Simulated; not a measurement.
**La on Cu(111): change of the work function**

Wanted: Δφ(θ) for La/Cu(111), starting from the fcc site.

Program: an electronic-structure code. Level of theory: plane-wave DFT, PBE, built-in PAW, in the first sound run; inputs show where later runs differ. Results are calculated unless marked as measured.

## 1. Starting point

The cell holds 4 atoms: 4 Cu. Its edges and angles: a = 2.553 Å, b = 2.553 Å, c = 24.253 Å, α = 90.0°, β = 90.0°, γ = 60.0°. Vacuum lies along c.

## 2. The clean slab

The bare slab comes first, as the zero from which every change is counted. The two lowest layers are held at bulk places and the upper ones relax. The dipole correction removes the false field that a one-sided slab makes across the periodic vacuum, so each face gets a flat vacuum level of its own.

Input file input.yaml:

```yaml
crystal:
  lattice:
    - [2.5526554801, 0.0, 0.0]
    - [1.27632774, 2.2106644929, 0.0]
    - [0.0, 0.0, 24.2527034153]
  atoms:
    - { symbol: Cu, position: [0.0, 0.0, 0.3710926508] }
    - { symbol: Cu, position: [0.3333333333, 0.3333333333, 0.4570308836] }
    - { symbol: Cu, position: [0.6666666667, 0.6666666667, 0.5429691164] }
    - { symbol: Cu, position: [0.0, 0.0, 0.6289073492] }
kpoints:
  mp_grid: { grid: [13, 13, 1] }
hamiltonian:
  xc: pbe
scf:
  occupations: { method: fermi_dirac, width: 0.1 }
  convergence: { dr2_threshold: 1.0e-08 }
efield:
  axis: 3
  dipole_correction: true
  ramp_position: 0.97
  ramp_width: 0.06
relax:
  f_tol: 0.02
  max_steps: 60
  constraints: [{ sites: [0, 1] }]
output:
  write_potential: true
  write_density: true
  volumetric_format: npy
```

On the command line:

```
$ dft run input.yaml --threads 4 --pin off --max-ram 12288MiB --backend cpu --events-out ev --progress --plain --runs-dir out
```

Numbers of over 12 decimals in the logs are rounded to 6 here.

What it wrote:

```text
Engine: dft, aarch64-unknown-linux-gnu
Pseudopotentials: kind: paw
Pseudopotential: Cu, paw, valence charge 19, recommended cutoff 420 eV (normal), Cu.paw
Functional definition: PBE
  parameter kappa = 0.804
  parameter beta = 0.066725
  exchange = pbe_x(kappa = kappa, mu = beta*pi^2/3)
  correlation = pbe_c(beta = beta)
Crystal: 4 atoms, lattice volume = 136.860 Å³
Basis set: ecut = 420 eV, 2739 PW (Γ), exchange–correlation on 36×36×360 points (8 copies of the dense FFT grid, shifted against one another)
Bands: 46, of which v1, the nominal top of the filled ones, is band 38 counted from 1 (37 counted from 0)
Symmetry: 6 space group operations
k-points: 21 of 169 (time reversal used)
Non-local potential: Cu, projectors of the file, l = 0: 3, l = 1: 2, l = 2: 3, l = 3: 1
PAW form: soft (Blöchl's): semilocal exchange-correlation on the pseudo side does not see the compensation charge
PAW one-centre angular grid: Cu, 590 points (default); XC on 64 Gauss nodes
Initial density: superposition of atomic densities (neutral atoms: chi_scale 0, normalization atom), corrected by the library's trained network
Initial wavefunctions: pseudopotential atomic-orbital guess
Functional: x = pbe(κ = 0.804, μ = 0.219515), c = pbe(β = 0.066725)
SCF iter   1: F=—  HF=-26499.775584 eV  |F-HF|=—  |Δ(HF+E_count)|=         —  Δρ=1.58e-3  dr2=3.12e-2  ethr=1.77e-3  p=0.000 e·Å  D=5.28e-14 V/Å  ΔV_dip=-0.00 eV  dr2_dipole=7.11e-8  V_vac-E_F(+/−)=4.76/4.76 eV  ⟨swp⟩=8.6  Hψ=4268  notcnv=0  defer=14
efield: sawtooth ramp at fractional position 0.9700 (set: `efield.ramp_position`, or a place that a band, a saddle search or an elastic batch's reference lends), width 0.0600; the density the first Hamiltonian is built on has a dipole p = 0.000 e·Å; the dipole correction subtracts the counter field D = 5.28e-14 V/Å, which shifts the + side's vacuum level by -0.00 eV against the − side's; the planar-averaged density in the ramp window peaks in size at 4.1e-5 e/Å³
preconditioner: auto → LDOS  [metal: Δε(μ)=0.060 eV  Ē_g=8.396 eV  σ=0.100 eV  W_gap=0.15  n_scr=18 (ndim 8)  ℏωp=21.1 eV  f_vac=0.614  D(μ)=1.58/eV (n_scr^D=10)  β→1.0]
SCF iter   2: F=—  HF=-26499.778994 eV  |F-HF|=—  |Δ(HF+E_count)|=   3.41e-3  Δρ=3.28e-3  dr2=1.06e-2  ethr=4.11e-5  p=-0.000 e·Å  D=-2.36e-5 V/Å  ΔV_dip=0.00 eV  dr2_dipole=7.07e-8  V_vac-E_F(+/−)=4.82/4.82 eV  ⟨swp⟩=2.8  Hψ=1892  notcnv=0  defer=27
SCF iter   3: F=—  HF=-26499.777029 eV  |F-HF|=—  |Δ(HF+E_count)|=   1.96e-3  Δρ=5.15e-4  dr2=3.62e-4  ethr=1.39e-5  p=-0.000 e·Å  D=-7.60e-6 V/Å  ΔV_dip=0.00 eV  dr2_dipole=4.85e-8  V_vac-E_F(+/−)=4.81/4.81 eV  ⟨swp⟩=2.0  Hψ=1367  notcnv=0  defer=27
SCF iter   4: F=—  HF=-26499.777128 eV  |F-HF|=—  |Δ(HF+E_count)|=   9.89e-5  Δρ=6.34e-4  dr2=5.50e-4  ethr=4.76e-7  p=-0.000 e·Å  D=-2.31e-6 V/Å  ΔV_dip=0.00 eV  dr2_dipole=1.34e-9  V_vac-E_F(+/−)=4.81/4.81 eV  ⟨swp⟩=3.0  Hψ=1979  notcnv=0  defer=27
SCF iter   5: F=—  HF=-26499.777115 eV  |F-HF|=—  |Δ(HF+E_count)|=   1.31e-5  Δρ=1.85e-4  dr2=2.94e-5  ethr=4.76e-7  p=0.000 e·Å  D=7.81e-7 V/Å  ΔV_dip=-0.00 eV  dr2_dipole=9.29e-13  V_vac-E_F(+/−)=4.82/4.82 eV  ⟨swp⟩=2.0  Hψ=1418  notcnv=0  defer=27
SCF iter   6: F=—  HF=-26499.777120 eV  |F-HF|=—  |Δ(HF+E_count)|=   4.55e-6  Δρ=1.11e-4  dr2=1.11e-5  ethr=3.87e-8  p=0.000 e·Å  D=5.91e-7 V/Å  ΔV_dip=-0.00 eV  dr2_dipole=4.01e-11  V_vac-E_F(+/−)=4.82/4.82 eV  ⟨swp⟩=2.9  Hψ=1794  notcnv=0  defer=27
SCF iter   7: F=—  HF=-26499.777126 eV  |F-HF|=—  |Δ(HF+E_count)|=   6.69e-6  Δρ=4.02e-5  dr2=1.75e-6  ethr=1.46e-8  p=0.000 e·Å  D=3.53e-7 V/Å  ΔV_dip=-0.00 eV  dr2_dipole=1.93e-11  V_vac-E_F(+/−)=4.82/4.82 eV  ⟨swp⟩=2.3  Hψ=1196  notcnv=0  defer=27
SCF iter   8: F=—  HF=-26499.777115 eV  |F-HF|=—  |Δ(HF+E_count)|=   1.12e-5  Δρ=4.60e-6  dr2=7.10e-8  ethr=2.30e-9  p=0.000 e·Å  D=1.59e-7 V/Å  ΔV_dip=-0.00 eV  dr2_dipole=1.71e-12  V_vac-E_F(+/−)=4.82/4.82 eV  ⟨swp⟩=2.0  Hψ=1332  notcnv=0  defer=27
SCF iter   9: F=-26499.777115 eV  HF=-26499.777115 eV  |F-HF|=5.18e-8  |Δ(HF+E_count)|=   1.04e-7  Δρ=1.82e-6  dr2=5.69e-9  ethr=1.32e-11  p=-0.000 e·Å  D=-1.14e-7 V/Å  ΔV_dip=0.00 eV  dr2_dipole=6.26e-13  V_vac-E_F(+/−)=4.82/4.82 eV  ⟨swp⟩=8.0  Hψ=6957  notcnv=0
SCF 1 converged in 9 iterations: F = -26499.777115 eV  dr2 = 5.69e-9
  greatest PAW one-centre occupation: 1.000 electrons in one spin orbital (limit 2), on the Cu atom at site 0 (counted from 0), in its partial waves of l = 0
relax step   1: F+E_penalty+E_count = -26499.77711533 eV  Δ(F+E_penalty+E_count) = +0.000e0 eV  max|allowed force component| = 4.533e-2 eV/Å  Δτ_max = 0.0000 Å  (9 SCF iters, accepted)
Initial density: handed on by an earlier stage of this run
Initial wavefunctions: those handed on with the density
iter 1 solved again at ethr=1.62e-7 eV; its pass at ethr=3.10e-3 eV (dr2=1.23e-4 eV) is discarded
SCF iter   1: F=—  HF=-26499.777328 eV  |F-HF|=—  |Δ(HF+E_count)|=         —  Δρ=4.21e-4  dr2=1.23e-4  ethr=1.62e-7  p=0.000 e·Å  D=1.89e-7 V/Å  ΔV_dip=-0.00 eV  dr2_dipole=4.28e-7  V_vac-E_F(+/−)=4.82/4.82 eV  ⟨swp⟩=2.8  Hψ=3048  notcnv=0  defer=34
efield: sawtooth ramp at fractional position 0.9700 (set: `efield.ramp_position`, or a place that a band, a saddle search or an elastic batch's reference lends), width 0.0600; the density the first Hamiltonian is built on has a dipole p = 0.000 e·Å; the dipole correction subtracts the counter field D = 1.89e-7 V/Å, which shifts the + side's vacuum level by -0.00 eV against the − side's; the planar-averaged density in the ramp window peaks in size at 2.7e-5 e/Å³
preconditioner: auto → LDOS  [metal: Δε(μ)=0.061 eV  Ē_g=8.474 eV  σ=0.100 eV  W_gap=0.15  n_scr=18 (ndim 8)  ℏωp=21.1 eV  f_vac=0.614  D(μ)=1.59/eV (n_scr^D=10)  β→1.0]
SCF iter   2: F=—  HF=-26499.777285 eV  |F-HF|=—  |Δ(HF+E_count)|=   4.29e-5  Δρ=2.68e-4  dr2=9.86e-5  ethr=1.62e-7  p=0.000 e·Å  D=2.08e-4 V/Å  ΔV_dip=-0.01 eV  dr2_dipole=1.31e-5  V_vac-E_F(+/−)=4.82/4.82 eV  ⟨swp⟩=2.0  Hψ=1652  notcnv=0  defer=34
SCF iter   3: F=—  HF=-26499.777283 eV  |F-HF|=—  |Δ(HF+E_count)|=   1.87e-6  Δρ=3.14e-4  dr2=8.63e-5  ethr=1.30e-7  p=-0.000 e·Å  D=-5.57e-5 V/Å  ΔV_dip=0.00 eV  dr2_dipole=2.88e-6  V_vac-E_F(+/−)=4.82/4.82 eV  ⟨swp⟩=2.0  Hψ=1696  notcnv=0  defer=34
SCF iter   4: F=—  HF=-26499.777271 eV  |F-HF|=—  |Δ(HF+E_count)|=   1.21e-5  Δρ=9.15e-5  dr2=8.40e-6  ethr=1.14e-7  p=-0.000 e·Å  D=-2.48e-5 V/Å  ΔV_dip=0.00 eV  dr2_dipole=4.91e-7  V_vac-E_F(+/−)=4.82/4.82 eV  ⟨swp⟩=2.2  Hψ=1252  notcnv=0  defer=34
SCF iter   5: F=—  HF=-26499.777278 eV  |F-HF|=—  |Δ(HF+E_count)|=   6.63e-6  Δρ=4.40e-5  dr2=1.80e-6  ethr=1.10e-8  p=0.000 e·Å  D=2.79e-6 V/Å  ΔV_dip=-0.00 eV  dr2_dipole=1.26e-7  V_vac-E_F(+/−)=4.82/4.82 eV  ⟨swp⟩=2.1  Hψ=1358  notcnv=0  defer=34
SCF iter   6: F=—  HF=-26499.777277 eV  |F-HF|=—  |Δ(HF+E_count)|=   3.73e-7  Δρ=8.51e-6  dr2=1.31e-7  ethr=2.36e-9  p=-0.000 e·Å  D=-1.83e-6 V/Å  ΔV_dip=0.00 eV  dr2_dipole=2.67e-8  V_vac-E_F(+/−)=4.82/4.82 eV  ⟨swp⟩=2.0  Hψ=1389  notcnv=0  defer=34
SCF iter   7: F=-26499.777278 eV  HF=-26499.777277 eV  |F-HF|=4.39e-8  |Δ(HF+E_count)|=   1.10e-7  Δρ=1.99e-6  dr2=5.45e-9  ethr=1.32e-11  p=-0.000 e·Å  D=-8.46e-7 V/Å  ΔV_dip=0.00 eV  dr2_dipole=9.20e-10  V_vac-E_F(+/−)=4.82/4.82 eV  ⟨swp⟩=8.7  Hψ=7290  notcnv=0
SCF 2 converged in 7 iterations: F = -26499.777278 eV  dr2 = 5.45e-9
relax step   2: F+E_penalty+E_count = -26499.77727754 eV  Δ(F+E_penalty+E_count) = -1.622e-4 eV  max|allowed force component| = 2.714e-2 eV/Å  Δτ_max = 0.0046 Å  (7 SCF iters, accepted)
SCF iter   1: F=—  HF=-26499.777474 eV  |F-HF|=—  |Δ(HF+E_count)|=         —  Δρ=5.59e-4  dr2=2.15e-4  ethr=2.86e-6  p=-0.000 e·Å  D=-4.54e-7 V/Å  ΔV_dip=0.00 eV  dr2_dipole=1.30e-7  V_vac-E_F(+/−)=4.82/4.82 eV  ⟨swp⟩=2.9  Hψ=1965  notcnv=0  defer=34
efield: sawtooth ramp at fractional position 0.9700 (set: `efield.ramp_position`, or a place that a band, a saddle search or an elastic batch's reference lends), width 0.0600; the density the first Hamiltonian is built on has a dipole p = -0.000 e·Å; the dipole correction subtracts the counter field D = -4.54e-7 V/Å, which shifts the + side's vacuum level by +0.00 eV against the − side's; the planar-averaged density in the ramp window peaks in size at 2.7e-5 e/Å³
preconditioner: auto → LDOS  [metal: Δε(μ)=0.062 eV  Ē_g=8.471 eV  σ=0.100 eV  W_gap=0.15  n_scr=18 (ndim 8)  ℏωp=21.1 eV  f_vac=0.613  D(μ)=1.59/eV (n_scr^D=10)  β→1.0]
SCF iter   2: F=—  HF=-26499.777397 eV  |F-HF|=—  |Δ(HF+E_count)|=   7.69e-5  Δρ=3.74e-4  dr2=1.86e-4  ethr=2.83e-7  p=0.000 e·Å  D=2.83e-4 V/Å  ΔV_dip=-0.01 eV  dr2_dipole=2.51e-5  V_vac-E_F(+/−)=4.81/4.82 eV  ⟨swp⟩=2.1  Hψ=1929  notcnv=0  defer=33
SCF iter   3: F=—  HF=-26499.777411 eV  |F-HF|=—  |Δ(HF+E_count)|=   1.41e-5  Δρ=5.40e-4  dr2=2.40e-4  ethr=2.44e-7  p=-0.000 e·Å  D=-9.64e-5 V/Å  ΔV_dip=0.00 eV  dr2_dipole=4.69e-6  V_vac-E_F(+/−)=4.82/4.82 eV  ⟨swp⟩=2.0  Hψ=1749  notcnv=0  defer=33
SCF iter   4: F=—  HF=-26499.777368 eV  |F-HF|=—  |Δ(HF+E_count)|=   4.27e-5  Δρ=1.82e-4  dr2=2.81e-5  ethr=2.44e-7  p=-0.000 e·Å  D=-5.48e-5 V/Å  ΔV_dip=0.00 eV  dr2_dipole=3.95e-7  V_vac-E_F(+/−)=4.82/4.82 eV  ⟨swp⟩=2.0  Hψ=1282  notcnv=0  defer=33
SCF iter   5: F=—  HF=-26499.777374 eV  |F-HF|=—  |Δ(HF+E_count)|=   5.96e-6  Δρ=9.67e-5  dr2=7.63e-6  ethr=3.70e-8  p=0.000 e·Å  D=1.06e-5 V/Å  ΔV_dip=-0.00 eV  dr2_dipole=2.19e-7  V_vac-E_F(+/−)=4.82/4.82 eV  ⟨swp⟩=2.0  Hψ=1328  notcnv=0  defer=33
SCF iter   6: F=—  HF=-26499.777361 eV  |F-HF|=—  |Δ(HF+E_count)|=   1.31e-5  Δρ=2.58e-5  dr2=7.02e-7  ethr=1.00e-8  p=0.000 e·Å  D=8.17e-6 V/Å  ΔV_dip=-0.00 eV  dr2_dipole=6.33e-8  V_vac-E_F(+/−)=4.82/4.82 eV  ⟨swp⟩=2.1  Hψ=1360  notcnv=0  defer=33
SCF iter   7: F=-26499.777361 eV  HF=-26499.777361 eV  |F-HF|=8.74e-8  |Δ(HF+E_count)|=   6.52e-8  Δρ=3.14e-6  dr2=7.38e-9  ethr=1.32e-11  p=0.000 e·Å  D=1.14e-5 V/Å  ΔV_dip=-0.00 eV  dr2_dipole=4.38e-10  V_vac-E_F(+/−)=4.82/4.82 eV  ⟨swp⟩=9.1  Hψ=7755  notcnv=0
SCF 3 converged in 7 iterations: F = -26499.777361 eV  dr2 = 7.38e-9
relax step   3: F+E_penalty+E_count = -26499.77736100 eV  Δ(F+E_penalty+E_count) = -8.346e-5 eV  max|allowed force component| = 4.977e-4 eV/Å  Δτ_max = 0.0063 Å  (7 SCF iters, accepted)
NSCF: frozen V_eff on 21 k-points
the band table was solved once a step of the walk had ended and its energy, with any forces and stress, was formed, with the checks that follow a solve (5173 applications of the Hamiltonian). They found nothing against the state; the energy, forces and stress were not computed again (output.eigenvalues in the input reference)
WARN: The output density's exchange-correlation potential varies sharply where the density is thin. Do not read a vacuum level from v_tot or v_xc, or from such a field of the output density. On a cell that repeats whose density bears no net charge and no dipole along the vacuum's axis use v_es (v_loc + v_h of the components); under efield.dipole_correction with no amplitude use v_es + v_field, which holds any externa [...]
SCF converged after 7 iterations
Free energy (F): -26499.777361 eV
Harris-Foulkes:  -26499.777361 eV  (|F-HF|=8.74e-8)
Internal energy: -26499.726160 eV  (E = F + TS)
E sigma→0 (E₀):  -26499.751761 eV
Entropy (-TS):   -0.051201 eV (-12.800 meV/atom)
Fermi energy:    2.669712 eV
Dipole field:    D = -0.000023 V/Å  (p = -0.000017 e·Å, saw-weighted, corrected)
Work function:   Φ+ = 4.8204 eV   Φ− = 4.8198 eV
Levels:          The Fermi level and band energies are counted from a zero that moves with the ramp; work functions are not
--- Per-component energies (eV) ---
  E_band       = -2495.306339
  E_kinetic    = 1198.599896
  E_local      = -181314.289420  (includes V_loc(G=0)·N_el)
  E_nonlocal   = 1563.684239
  E_hartree    = 89165.537962
  E_xc         = -355.961963
  E_vxc        = -459.133568  (∫ρ·V_xc dr)
  E_paw        = -6655.744889  (= ΣΔE_a)
  E_vpaw       = -1815.244552  (= ΣTr[D̂ρ^β])
  E_aug_tail   = 0.001088  (compensation charges beyond the density's cutoff)
  E_efield     = 0.000000  (sawtooth field / dipole correction)
  E_vefield    = 0.000009  (∫n·V_field dr)
  E_ewald      = 69898.446928
  E_smearing   = -0.051201  (= −TS)
  E_closure    = 0.000000  (closes the sum)
  Σ components = -26499.777361   (vs F -26499.777361, Δ=0.00e0)
--- Forces (eV/Å), atoms counted from 1 ---
  atom   1  Cu     0.00000000     0.00000000     0.00296101
  atom   2  Cu     0.00000000    -0.00000000    -0.00321329
  atom   3  Cu     0.00000000     0.00000000     0.00049772
  atom   4  Cu    -0.00000000     0.00000000    -0.00020858
  max |Σ_I F_I| component: 3.69e-5 eV/Å
--- Band table (eV; the first three rows and the last of 21) ---
  k-point 0: bands = [... 34 lower, 0.6919, 1.0181, 1.0181, 1.1288, 1.1288, 1.4928, 2.4542, 6.9328, ... 4 higher]
  k-point 1: bands = [... 34 lower, 0.7141, 0.8100, 0.9390, 1.0146, 1.1303, 1.8749, 2.9307, 7.0844, ... 4 higher]
  k-point 2: bands = [... 34 lower, 0.6407, 0.7009, 1.0046, 1.1337, 1.1382, 2.5254, 3.9293, 7.5389, ... 4 higher]
  k-point 20: bands = [... 34 lower, 1.0445, 1.0925, 4.9135, 5.8351, 6.8798, 7.2340, 7.4013, 8.3244, ... 4 higher]
--- Relaxed structure (3 steps of the walk, 3 accepted, 0 SCFs on fresh bases) ---
  F+E_penalty+E_count = -26499.77736100 eV   max|allowed force component| = 4.977e-4 eV/Å
  atoms:
    - { symbol: Cu, position: [0.0, 0.0, 0.3710926508] }
    - { symbol: Cu, position: [0.333333, 0.333333, 0.4570308836] }
    - { symbol: Cu, position: [0.666667, 0.666667, 0.543419] }
    - { symbol: Cu, position: [4.422515979500651e-19, 0, 0.629327] }
```

It took 12 s on 4 threads of Arm Neoverse V1, shared host; peak memory 0.52 GiB.

Relaxation path:

| step | energy less that of the first step (eV) | largest force component (eV/Å) |
| --- | --- | --- |
| 1 | 0.0000 | 0.0453 |
| 2 | -0.0002 | 0.0271 |
| 3 | -0.0002 | 0.0005 |

Forces are held to the 6 operations that the run works with; a distortion that breaks them can't arise in this run.

The atoms that moved most (Å):

| atom | dx | dy | dz | length |
| --- | --- | --- | --- | --- |
| Cu3 | 0.000 | 0.000 | 0.011 | 0.011 |
| Cu4 | 0.000 | 0.000 | 0.010 | 0.010 |

The relaxed structure:

```xyz
4
Lattice="2.5527 0.0000 0.0000 1.2763 2.2107 0.0000 0.0000 0.0000 24.2527" Properties=species:S:1:pos:R:3
Cu    0.0000    0.0000    9.0000
Cu    1.2763    0.7369   11.0842
Cu    2.5527    1.4738   13.1794
Cu    0.0000    0.0000   15.2629
```

This step gave:

* energy at zero smearing: -26499.7518 eV
* work function, upper face: 4.820 eV
* dipole along the normal: -1.71e-5 e·Å

Running mean over 2.084 Å of the planar mean; the ramp of the sawtooth is left out. Table of electron's electrostatic potential energy less the Fermi level by z:

z (Å), electron's electrostatic potential energy less the Fermi level (eV) and a bar from the least value:
```
        3       4.82 ##############################
        4       4.82 ##############################
        5       4.82 ##############################
        6       4.77 ##############################
        7       4.15 #############################
        8      -2.68 ##############
        9      -8.46 #
       10      -8.74 
       11      -8.84 
       12      -8.74 
       13      -8.84 
       14      -8.78 
       15      -8.62 
       16      -5.26 ########
       17       3.42 ###########################
       18       4.72 ##############################
       19       4.81 ##############################
       20       4.82 ##############################
       21       4.82 ##############################
```

The relaxation took 3 steps and lowered the energy by 2.5e-4 eV; the largest force on the free atoms ends at 5.0e-4 eV/Å.

The work function of the upper face is 4.82 eV.

(Continued in part 2 of 5.)

[Logs are printed without paths, hosts, clocks, repeated set-up lines and the standing remarks that a program may print on its own settings, such as how far it seeks lower states.]

[Hosts, paths, dates, database ids (printed as entryN), source tags and the programs' standing remarks are cut or masked in the printed files.]

[Maps of the electrostatic potential energy from the program leave out the sawtooth potential of an applied field or a dipole correction, so their vacuum need not be flat; planar profiles and work functions include it.]
